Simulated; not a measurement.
Computed results, one entry a study.

```json
{"subject": "SiTe2 monolayer (1T): phonons and vibrational spectra", "lattice_ang": [[3.7142, 0.0, -0.0], [-1.8571, 3.2166, -0.0], [-0.0, -0.0, 30.424]], "atoms": [["Si", 0.0, 0.0, 0.3287], ["Te", 0.3333, 0.6667, 0.3816], ["Te", 0.6667, 0.3333, 0.2758]], "method": "DFT LDA, scalar-relativistic, plane waves, PAW; PAW set soft_1", "program": "unnamed code", "settings_of_one_run": "cutoff 420 eV, 18×18×1 k-mesh, 6×6×1 q-mesh, Methfessel-Paxton occupations, smearing width 0.2 eV, PAW set soft 1", "cost": "2 runs, 19 min in all on 8 threads of Arm Neoverse V1, shared host (the runs of this entry)", "notes": "Values taken over the cell’s volume include its vacuum. The program’s warnings: eigensolver not converged and symmetry narrowed by fft grid. With no gap, or one that is small against the smearing, the frequencies hang on the k mesh and the smearing, most of all near Kohn anomalies. In a sheet or slab the interpolated bending branch near Γ is rough, since the rotational sum rule isn’t imposed. Spin-orbit coupling is left out, which can matter for the heavy elements here. The PAW files were made for PBE and serve the other functionals too. A phonon run warned that its eigensolver left some bands unconverged in a pass. The starting cell was built on a prototype and not taken from a measurement. These are harmonic frequencies at zero temperature: anharmonic shifts, linewidths and thermal expansion are left out.", "results": {"space_group_within_0p01_a": "P-3m1", "area_per_atom": "3.98 Å²", "electronic_character": "no gap on this mesh", "highest_optical_mode_at_the_zone_centre_no_lo_to_term": "303 cm⁻¹", "lowest_optical_zone_centre_mode": "84.2 cm⁻¹", "lowest_mode_on_the_q_mesh_acoustic_modes_at_gamma_apart": "11.7 cm⁻¹", "highest_frequency_on_the_path_or_at_a_solved_wavevector": "316 cm⁻¹", "zero_point_energy_per_atom": "26.9 meV", "heat_capacity_at_300_k": "23.7 J/(mol atoms K)", "vibrational_entropy_at_300_k": "40.2 J/(mol atoms K)", "imaginary_modes_on_the_6x6x1_q_mesh": "none"}}
```

[Logs are printed without paths, hosts, clocks, repeated set-up lines and the standing remarks that a program may print on its own settings, such as how far it seeks lower states.]

[Hosts, paths, dates, database ids (printed as entryN), source tags and the programs' standing remarks are cut or masked in the printed files.]
